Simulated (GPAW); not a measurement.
**Quasiparticle gap of GeH (chair-type functionalised monolayer) in GPAW**

How does a plane-wave GW calculation on GeH (chair-type functionalised monolayer) run from the first input to the gap?

Method: PBE and many-body steps on it, plane waves, in GPAW 26.7.0.

## Step 1: Set-up

The cell holds 4 atoms: 2 Ge and 2 H. Its edges and angles: a = 3.919 Å, b = 3.919 Å, c = 14.800 Å, α = 90.0°, β = 90.0°, γ = 120.0°. Vacuum lies along c.

As a file:

```
Ge H
1.0
     3.91920    0.00000    0.00000
    -1.95960    3.39413    0.00000
     0.00000    0.00000   14.80000
Ge H
2 2
Direct
  0.33333 0.66667 0.52703
  0.66667 0.33333 0.47297
  0.33333 0.66667 0.62790
  0.66667 0.33333 0.37210
```

The start is a generated structure, not a measured one.

## Step 2: Relaxation

This step: GPAW 26.7.0; DFT, PBE, plane waves, PAW.

A relaxation at this level of theory: leftover forces would pass straight into the levels.

File run.py:

```python
import json
import numpy as np
from gpaw.mpi import world
from ase import Atoms
from ase.constraints import FixSymmetry
from ase.filters import FrechetCellFilter
from ase.optimize import BFGS
from gpaw import GPAW, PW, FermiDirac

atoms = Atoms(['Ge', 'Ge', 'H', 'H'],
    cell=[[3.9192000000, 0.0000000000, 0.0000000000],
      [-1.9596000000, 3.3941267625, 0.0000000000],
      [0.0000000000, 0.0000000000, 14.8000000000]],
    scaled_positions=[[0.3333333333, 0.6666666667, 0.5270270270],
      [0.6666666667, 0.3333333333, 0.4729729730],
      [0.3333333333, 0.6666666667, 0.6278986486],
      [0.6666666667, 0.3333333333, 0.3721013514]],
    pbc=(True, True, False))
atoms.set_constraint(FixSymmetry(atoms))
atoms.calc = GPAW(mode=PW(700),
    xc='PBE',
    kpts={'size': (9, 9, 1), 'gamma': True},
    occupations=FermiDirac(0.02),
    convergence={'density': 1e-5},
    txt='relax.txt')
steps = []
opt = BFGS(FrechetCellFilter(atoms, mask=[1, 1, 0, 0, 0, 1]), logfile='bfgs.log')
opt.attach(lambda: steps.append([atoms.get_potential_energy(), atoms.cell[:], atoms.positions.copy(), atoms.get_forces()]))
converged = opt.run(fmax=0.03, steps=50)
res = {'converged': bool(converged), 'steps': steps, 'cell': atoms.cell[:], 'frac': atoms.get_scaled_positions()}

if world.rank == 0:
    with open('result.json', 'w') as f:
        json.dump(res, f, default=lambda x: x.tolist())
```

Command:

```sh
mpirun -n 4 gpaw python run.py
```

The program printed:

```text
Step     Time          Energy          fmax
BFGS:    0       -15.194039        1.202011
BFGS:    1       -15.255445        0.577958
BFGS:    2       -15.286377        0.538959
[...]
BFGS:   11       -15.355712        0.030442
BFGS:   12       -15.355775        0.004497
```

It took 82 s on 4 MPI ranks of Arm Neoverse V1, shared host; peak memory 1.2 GiB.

Relaxation path:

```csv
step,energy less that of the first step (eV),largest force (eV/Å)
1,0.0000,1.2020
2,-0.0614,0.5780
3,-0.0923,0.2219
4,-0.1106,0.4095
5,-0.1336,0.4283
6,-0.1474,0.3179
7,-0.1532,0.1973
8,-0.1549,0.1324
9,-0.1565,0.1934
10,-0.1590,0.2049
11,-0.1610,0.1242
12,-0.1617,0.0304
13,-0.1617,0.0045
```

The atoms that moved most (Å):

```
atom     dx     dy      dz  length
  H4  0.000  0.000  -0.037   0.037
  H3  0.000  0.000   0.037   0.037
 Ge2  0.000  0.000   0.033   0.033
 Ge1  0.000  0.000  -0.033   0.033
```

The relaxed structure:

```
Ge H
1.0
     4.07635    0.00000    0.00000
    -2.03817    3.53022    0.00000
     0.00000    0.00000   14.80000
Ge H
2 2
Direct
  0.33333 0.66667 0.52478
  0.66667 0.33333 0.47522
  0.33333 0.66667 0.63042
  0.66667 0.33333 0.36958
```

## Step 3: Ground state

The ground-state density comes first.

File run.py:

```python
import json
import numpy as np
from gpaw.mpi import world
from ase import Atoms
from gpaw import GPAW, PW, FermiDirac

atoms = Atoms(['Ge', 'Ge', 'H', 'H'],
    cell=[[4.0763462181, 0.0000000000, 0.0000000000],
      [-2.0381731090, 3.5302193795, 0.0000000000],
      [0.0000000000, 0.0000000000, 14.8000000000]],
    scaled_positions=[[0.3333333333, 0.6666666667, 0.5247754525],
      [0.6666666667, 0.3333333333, 0.4752245475],
      [0.3333333333, 0.6666666667, 0.6304217797],
      [0.6666666667, 0.3333333333, 0.3695782203]],
    pbc=(True, True, False))
calc = GPAW(mode=PW(600),
    xc='PBE',
    kpts={'size': (9, 9, 1), 'gamma': True},
    occupations=FermiDirac(0.001),
    nbands=-8,
    convergence={'density': 1e-6, 'bands': -3},
    maxiter=100,
    txt='gs.txt')
atoms.calc = calc
res = {'energy': atoms.get_potential_energy()}
kpts = calc.get_ibz_k_points()
res['kpts'] = kpts
res['eigenvalues'] = [calc.get_eigenvalues(kpt=k) for k in range(len(kpts))]
res['n_electrons'] = calc.get_number_of_electrons()
calc.write('gs.gpw')

if world.rank == 0:
    with open('result.json', 'w') as f:
        json.dump(res, f, default=lambda x: x.tolist())
```

Command:

```sh
mpirun -n 4 gpaw python run.py
```

The program printed:

```text
__  _  _
 | _ |_)|_||  |
 |__||  | ||/\| - 26.7.0

Input parameters:
  mode=PW(ecut=600.0),
  convergence={'density': 1e-06, 'bands': -3},
  kpts=MonkhorstPack(size=(9, 9, 1), gamma=True),
  maxiter=100,
  nbands=-8,
  occupations=Occupations(name='fermi-dirac', width=0.001, fixmagmom=False),
  xc=XC(name='PBE')
  [... matrices ...]
Diagonalizing LCAO Hamiltonian
Converting LCAO to pw mode

        H

        Ge
            Ge

            H

Atoms  # Å, Bohr magnetons
|   | symbol |         x |        y |        z |    initial magnetic moments |
| 0 |     Ge | -0.000000 | 2.353480 | 7.766677 | ( 0.0000,  0.0000,  0.0000) |
| 1 |     Ge |  2.038173 | 1.176740 | 7.033323 | ( 0.0000,  0.0000,  0.0000) |
| 2 |      H | -0.000000 | 2.353480 | 9.330242 | ( 0.0000,  0.0000,  0.0000) |
| 3 |      H |  2.038173 | 1.176740 | 5.469758 | ( 0.0000,  0.0000,  0.0000) |

Unit cell  # Å
| periodic |         x |        y |         z |   lengths |     angles |
|      yes |  4.076346 | 0.000000 |  0.000000 |  4.076346 |  90.000000 |
|      yes | -2.038173 | 3.530219 |  0.000000 |  4.076346 |  90.000000 |
|       no |  0.000000 | 0.000000 | 14.800000 | 14.800000 | 120.000000 |

Number of symmetries: 12
Symmetry operations  # r_c * U_cc + t_c -> r_c
|    | kind |            matrix            |
|  0 |  σ   |  1, 1, 0,  0,-1, 0,  0, 0, 1 |
|  1 |  S6  |  1, 1, 0, -1, 0, 0,  0, 0,-1 |
|  2 |  E   |  1, 0, 0,  0, 1, 0,  0, 0, 1 |
|  3 |  C2  |  1, 0, 0, -1,-1, 0,  0, 0,-1 |
|  4 |  C2  |  0, 1, 0,  1, 0, 0,  0, 0,-1 |
|  5 |  C3  |  0, 1, 0, -1,-1, 0,  0, 0, 1 |
|  6 |  S6  |  0,-1, 0,  1, 1, 0,  0, 0,-1 |
|  7 |  σ   |  0,-1, 0, -1, 0, 0,  0, 0, 1 |
|  8 |  σ   | -1, 0, 0,  1, 1, 0,  0, 0, 1 |
|  9 |  i   | -1, 0, 0,  0,-1, 0,  0, 0,-1 |
| 10 |  C3  | -1,-1, 0,  1, 0, 0,  0, 0, 1 |
| 11 |  C2  | -1,-1, 0,  0, 1, 0,  0, 0,-1 |

BZ-sampling:
  Number of BZ points: 81
  Number of IBZ points: 12

  Monkhorst-Pack size: [9, 9, 1]
  Monkhorst-Pack shift: [0, 0, 0]

K-points  # in reciprocal-cell coordinates
|     |                                coordinates |     weight |
|   0 | (  0.00000000,   0.00000000,   0.00000000) | 0.01234568 |
|   1 | (  0.11111111,   0.00000000,   0.00000000) | 0.07407407 |
|   2 | (  0.22222222,  -0.11111111,   0.00000000) | 0.07407407 |
|   3 | (  0.22222222,   0.00000000,   0.00000000) | 0.07407407 |
|   4 | (  0.33333333,  -0.11111111,   0.00000000) | 0.14814815 |
|   5 | (  0.33333333,   0.00000000,   0.00000000) | 0.07407407 |
|   6 | (  0.33333333,   0.33333333,   0.00000000) | 0.02469136 |
|   7 | (  0.44444444,  -0.22222222,   0.00000000) | 0.07407407 |
|   8 | (  0.44444444,  -0.11111111,   0.00000000) | 0.14814815 |
|   9 | (  0.44444444,   0.00000000,   0.00000000) | 0.07407407 |
| ... |                                            |            |
|  11 | (  0.44444444,   0.44444444,   0.00000000) | 0.07407407 |

Plane wave coefficients: 7132
Cutoff: 600.0 eV

Spin-components: 1 (collinear spins)
Bands:           13
Projectors:      16
Spin-degeneracy: 2
Datatype:        complex128

  Storage: CPU
  Wave functions: 17_684_160 bytes (4_421_040 per core)
  Projectors: 28_566_720 bytes (7_141_680 per core)
  [... matrices ...]
Parallelization:
  kpt:    4
  domain: 1
  band:   1

Density:
  Valence electrons: 10.0
  Components: 1
  Grid points: [24 24 84]
  Charge: 0.0  # |e|

Potential:
  Grid points: [24 24 84]

species:
  Ge:
    name:    Germanium
    Z:       32.0
    valence: 4
    core:    28
    charge:  0.0  # [|e|]
    compensation charges:
      type: gauss
      rc: 0.32  # [Å]
      lmax: 2
    cutoffs:
      filter: 1.77  # [Å]
      core: 3.42  # [Å]
    projectors
    | kind |    occ | energy [eV] | rcut [Å] |
    |   4s |  2.000 |     -11.726 |    1.005 |
    |   4p |  2.000 |      -3.896 |    1.005 |
    |    s |        |      15.485 |    1.005 |
    |    p |        |      23.315 |    1.005 |
    |    d |        |       0.000 |    1.005 |

    Using partial waves for Ge as LCAO basis

  H:
    name:    Hydrogen
    Z:       1.0
    valence: 1
    core:    0
    charge:  0.0  # [|e|]
    compensation charges:
      type: gauss
      rc: 0.15  # [Å]
      lmax: 2
    cutoffs:
      filter: 0.85  # [Å]
      core: 0.53  # [Å]
    projectors
    | kind |    occ | energy [eV] | rcut [Å] |
    |   1s |  1.000 |      -6.494 |    0.476 |
    |    s |        |      20.717 |    0.476 |
    |    p |        |       0.000 |    0.476 |

    Using partial waves for H as LCAO basis

Reference energy: -114220.256029  # eV

eigensolver:
  PPCG
  Converge bands: -3
  niter=2

density mixing:
  MSR1-Mixer
  Pratt-step length: 0.05
  Maximum mixing coefficient: 0.75
  Old densities: 10
  SVD Regularization: 0.005
  Good broyden scale: 1.0
  Trust region scale: 1.0
  Backstep threshold: 4.0
  History deletion threshold: 6.0
  Fourier metric: weight=20.0, sigma=0.015

occupation numbers:
  Fermi-Dirac:
    width: 0.0010  # eV

poisson solver:
  ecut: 4800.0  # eV

xc functional:
  name: PBE with 2 nearest neighbor stencil

Initialization done in: 0.937 s

convergence criteria:
- Maximum integral of absolute [dens]ity change: 1e-06 electrons / valence electron
- Maximum [total energy] change in last 3 cyles: 0.0005 eV / valence electron
- Maximum integral of absolute [eigenst]ate change: 4e-08 eV^2 / valence electron
maximum number of iterations: 100

SCF iterations
|iter     |     time |      energy | eigst |  dens |
|iter:   1|  |  -15.811043 | +0.85 |       |
|iter:   2|  |  -15.767813 | -0.34 | -0.72 |
|iter:   3|  |  -15.344531 | -0.92 | -0.75 |
|iter:   4|  |  -15.347857 | -2.02 | -1.41 |
|iter:   5|  |  -15.350455 | -2.98 | -1.87 |
|iter:   6|  |  -15.350544c| -4.10 | -2.68 |
|iter:   7|  |  -15.350549c| -5.04 | -3.30 |
|iter:   8|  |  -15.350549c| -5.90 | -4.07 |
|iter:   9|  |  -15.350549c| -6.70 | -4.79 |
|iter:  10|  |  -15.350549c| -7.43c| -5.12 |
|iter:  11|  |  -15.350549c| -7.79c| -5.79 |
|iter:  12|  |  -15.350549c| -8.14c| -6.44c|

Converged in 12 steps
SCF loop duration: 6.111 s (0.509 s/step)
Energy contributions relative to reference atoms: (reference = -114220.256029)
  [... matrices ...]
Energy contributions:
  Kinetic:          28.573945
  Coulomb:         -28.194716
  Zero:              0.017418
  External:          0.000000
  Xc:              -15.747197
  Entropy:          -0.000000
  Spinorbit:         0.000000
  ----------------------------
  Free energy:     -15.350549
  Extrapolated:    -15.350549

dipole moment: (0.000127, 0.000219, 0.000919)  # |e|*Ang

Fermi level: -2.611
Eigenvalues  # (at kpt = [0.000, 0.000, 0.000])
| band index |      eig [eV] | occ [0-2] |
|          0 |       -13.619 |     2.000 |
|          1 |        -8.751 |     2.000 |
|          2 |        -5.054 |     2.000 |
|          3 |        -2.632 |     2.000 |
|          4 |        -2.632 |     2.000 |
|          5 |        -1.615 |     0.000 |
|          6 |         1.237 |     0.000 |
|          7 |         1.508 |     0.000 |
|          8 |         1.508 |     0.000 |
|          9 |         1.728 |     0.000 |
|         10 |         3.141 |     0.000 |
|         11 |         3.334 |     0.000 |
|         12 |         5.460 |     0.000 |

Gap: 1.017 eV
Transition (v -> c):
  (s=0, k=0, n=4, [0.00, 0.00, 0.00]) -> (s=0, k=0, n=5, [0.00, 0.00, 0.00])
No difference between direct/indirect transitions
vacuum-level: 2.341  # V
# Writing to gs.gpw (mode='')
  [... matrices ...]
```

It took 8.9 s on 4 MPI ranks; peak memory 0.89 GiB.

This step gave:

```yaml
total_energy: -15.35 eV
gap: 1.017 eV
k_of_the_valence_top: 0, 0, 0
k_of_the_conduction_bottom: 0, 0, 0
least_direct_gap: 1.017 eV
```

The gap is direct, at Γ.

## Step 4: Bands along the symmetry lines

The cheap functional maps the bands first; the places of the edges decide which points the dearer methods must see.

File run.py:

```python
import json
import numpy as np
from gpaw.mpi import world
from gpaw import GPAW

path = [[0.000000, 0.000000, 0.000000],
    [0.062500, 0.000000, 0.000000],
    [0.125000, 0.000000, 0.000000],
    [0.187500, 0.000000, 0.000000],
    [0.250000, 0.000000, 0.000000],
    [0.312500, 0.000000, 0.000000],
    [0.375000, 0.000000, 0.000000],
    [0.437500, 0.000000, 0.000000],
    [0.500000, 0.000000, 0.000000],
    [0.479167, 0.041667, 0.000000],
    [0.458333, 0.083333, 0.000000],
    [0.437500, 0.125000, 0.000000],
    [0.416667, 0.166667, 0.000000],
    [0.395833, 0.208333, 0.000000],
    [0.375000, 0.250000, 0.000000],
    [0.354167, 0.291667, 0.000000],
    [0.333333, 0.333333, 0.000000],
    [0.291667, 0.291667, 0.000000],
    [0.250000, 0.250000, 0.000000],
    [0.208333, 0.208333, 0.000000],
    [0.166667, 0.166667, 0.000000],
    [0.125000, 0.125000, 0.000000],
    [0.083333, 0.083333, 0.000000],
    [0.041667, 0.041667, 0.000000],
    [0.000000, 0.000000, 0.000000]]
calc = GPAW('gs.gpw').fixed_density(kpts=path,
    symmetry='off',
    nbands=15,
    convergence={'bands': 11},
    txt='bands.txt')
res = {}
kpts = calc.get_ibz_k_points()
res['kpts'] = kpts
res['eigenvalues'] = [calc.get_eigenvalues(kpt=k) for k in range(len(kpts))]
res['n_electrons'] = calc.get_number_of_electrons()

if world.rank == 0:
    with open('result.json', 'w') as f:
        json.dump(res, f, default=lambda x: x.tolist())
```

Command:

```sh
mpirun -n 4 gpaw python run.py
```

The program printed:

```text
Diagonalizing LCAO Hamiltonian
Converting LCAO to pw mode
convergence criteria:
- Maximum integral of absolute [eigenst]ate change: 4e-08 eV^2 / valence electron
maximum number of iterations: 100

SCF iterations
|iter     |     time |      energy | eigst |  dens |
|iter:   1|  |             | +1.19 |       |
|iter:   2|  |             | +0.34 |       |
|iter:   3|  |             | -0.74 |       |
[...]
|iter:   8|  |             | -6.14 |       |
|iter:   9|  |             | -7.02 |       |
|iter:  10|  |             | -7.79c|       |
SCF steps: 10
  __  _  _
 | _ |_)|_||  |
 |__||  | ||/\| - 26.7.0

Input parameters:
  mode=PW(ecut=600.0),
  convergence={'bands': 11},
  gpts=array([24, 24, 84]),
  kpts=KPoints(kpts=array([[0.      , 0.      , 0.      ],
         [0.0625  , 0.      , 0.      ],
         [0.125   , 0.      , 0.      ],
         [0.1875  , 0.      , 0.      ],
[...]
[0.479167, 0.041667, 0.      ],
         [0.458333, 0.083333, 0.      ],
[...]
[0.416667, 0.166667, 0.      ],
[...]
[0.25    , 0.25    , 0.      ],
[...]
[0.125   , 0.125   , 0.      ],
         [0.083333, 0.083333, 0.      ],
         [0.041667, 0.041667, 0.      ],
         [0.      , 0.      , 0.      ]])),
  maxiter=100,
  nbands=15,
  occupations=Occupations(name='fermi-dirac', width=0.001, fixmagmom=False),
  parallel={},
  symmetry=Symmetry(point_group=False, time_reversal=False),
  xc=XC(name='PBE')
  [... matrices ...]
timing:  # [seconds]
  Total: 0.028  # ━━━━━━━━━━━━━━━━━━━━━━━━━━━━━━━━━━━━━━━━━━━━━━━━━━━━━━━━━━━
```

Elapsed: 12 s, on 4 MPI ranks; peak memory 0.93 GiB.

Numbers from this step:

* gap: 1.017 eV
* k of the valence top: 0, 0, 0
* k of the conduction bottom: 0, 0, 0
* least direct gap: 1.017 eV

The gap is 1.017 eV, as in the run before at this level.

Electronic bands along the path, in eV, zero at the top of the highest filled band; v1 is the highest filled band, c1 the lowest empty one:

```
  point     v4     v3     v2     v1    c1    c2    c3    c4
      Γ  -6.12  -2.42   0.00   0.00  1.02  3.87  4.14  4.14
halfway  -6.37  -2.88  -2.47  -0.89  2.27  4.33  4.47  5.62
      M  -7.61  -3.53  -2.72  -1.48  1.95  3.83  4.72  6.63
halfway  -7.76  -3.40  -2.78  -2.39  3.57  4.01  4.89  5.34
      K  -8.33  -3.16  -2.98  -2.98  4.40  4.57  4.57  6.75
halfway  -6.51  -2.99  -2.57  -1.53  3.69  3.81  4.49  5.30
      Γ  -6.12  -2.42   0.00   0.00  1.02  3.87  4.14  4.14
```

The electronic bands as a text plot (rows in eV, shown from -8.0 to 4.4 only):

```
    4.1 |+++++++++++++++++++    +++++++++  +++++++++   ++++++++++
    3.6 |                   ++++   +                +++++++++
    3.1 |                        ++                    +++
    2.6 |      +++              +                         +++
    2.0 |    ++   ++++++++++++++
    1.5 | +++                                                +++
    1.0 |+                                                      +
    0.5 |
    0.0 |****                                                ****
   -0.5 | ********                                        ******
   -1.0 |         *****                                ***
   -1.6 |    **        **********                   ***   ***
   -2.1 |      ***               **              ***
   -2.6 |*****************************     **********************
   -3.1 |         *****             *******************
   -3.6 |              *************
   -4.1 |
   -4.7 |
   -5.2 |
   -5.7 |
   -6.2 |************                                  **********
   -6.7 |            **                          ******
   -7.2 |              *****                  ***
   -7.7 |                   ***********    ***
         Γ                   M           K                      Γ
```

## Step 5: Empty states on the mesh, 9×9×1 mesh, 356 bands

The sums over transitions need many empty states on a uniform mesh; this step solves for them.

File run.py:

```python
import json
import numpy as np
from gpaw.mpi import world
from gpaw import GPAW

calc = GPAW('gs.gpw').fixed_density(kpts={'size': (9, 9, 1), 'gamma': True},
    nbands=415,
    convergence={'bands': 356},
    txt='nscf.txt')
calc.write('full.gpw', mode='all')
res = {}
kpts = calc.get_ibz_k_points()
res['kpts'] = kpts
res['eigenvalues'] = [calc.get_eigenvalues(kpt=k) for k in range(len(kpts))]
res['n_electrons'] = calc.get_number_of_electrons()

if world.rank == 0:
    with open('result.json', 'w') as f:
        json.dump(res, f, default=lambda x: x.tolist())
```

Command:

```sh
mpirun -n 4 gpaw python run.py
```

The program printed:

```text
Diagonalizing LCAO Hamiltonian
Converting LCAO to pw mode
convergence criteria:
- Maximum integral of absolute [eigenst]ate change: 4e-08 eV^2 / valence electron
maximum number of iterations: 100

SCF iterations
|iter     |     time |      energy | eigst |  dens |
|iter:   1|  |             | +5.20 |       |
|iter:   2|  |             | +4.00 |       |
|iter:   3|  |             | +2.88 |       |
[...]
|iter:  17|  |             | -7.02 |       |
|iter:  18|  |             | -7.30 |       |
|iter:  19|  |             | -7.59c|       |
SCF steps: 19
  __  _  _
 | _ |_)|_||  |
 |__||  | ||/\| - 26.7.0

Input parameters:
  mode=PW(ecut=600.0),
  convergence={'bands': 356},
  gpts=array([24, 24, 84]),
  kpts=MonkhorstPack(size=(9, 9, 1), gamma=True),
  maxiter=100,
  nbands=415,
  occupations=Occupations(name='fermi-dirac', width=0.001, fixmagmom=False),
  parallel={},
  xc=XC(name='PBE')
# Writing to full.gpw (mode='all')
  [... matrices ...]

timing:  # [seconds]
  Total: 0.195  # ━━━━━━━━━━━━━━━━━━━━━━━━━━━━━━━━━━━━━━━━━━━━━━━━━━━━━━━━━━━
```

The job ended after 8.6 min (4 MPI ranks; peak memory 2 GiB; 34 min of CPU time).

This step gave:

- gap: 1.017 eV
- k of the valence top: 0, 0, 0
- k of the conduction bottom: 0, 0, 0
- least direct gap: 1.017 eV
- k points computed: 12
- lowest point of the top converged band, above the valence top: 80.2560 eV

On this mesh the gap is 1.017 eV.

(Continued in part 2 of 2.)

[Paths, hosts, dates, memory and timing lines, banners, echoed tables and standing remarks are left out of the program output.]

[Logs are printed without paths, hosts, clocks, repeated set-up lines and the standing remarks that a program may print on its own settings, such as how far it seeks lower states.]

[Runs of the session that timed out or met a known fault of the program may be left out.]

[Hosts, paths, dates, database ids (printed as entryN), source tags and the programs' standing remarks are cut or masked in the printed files.]
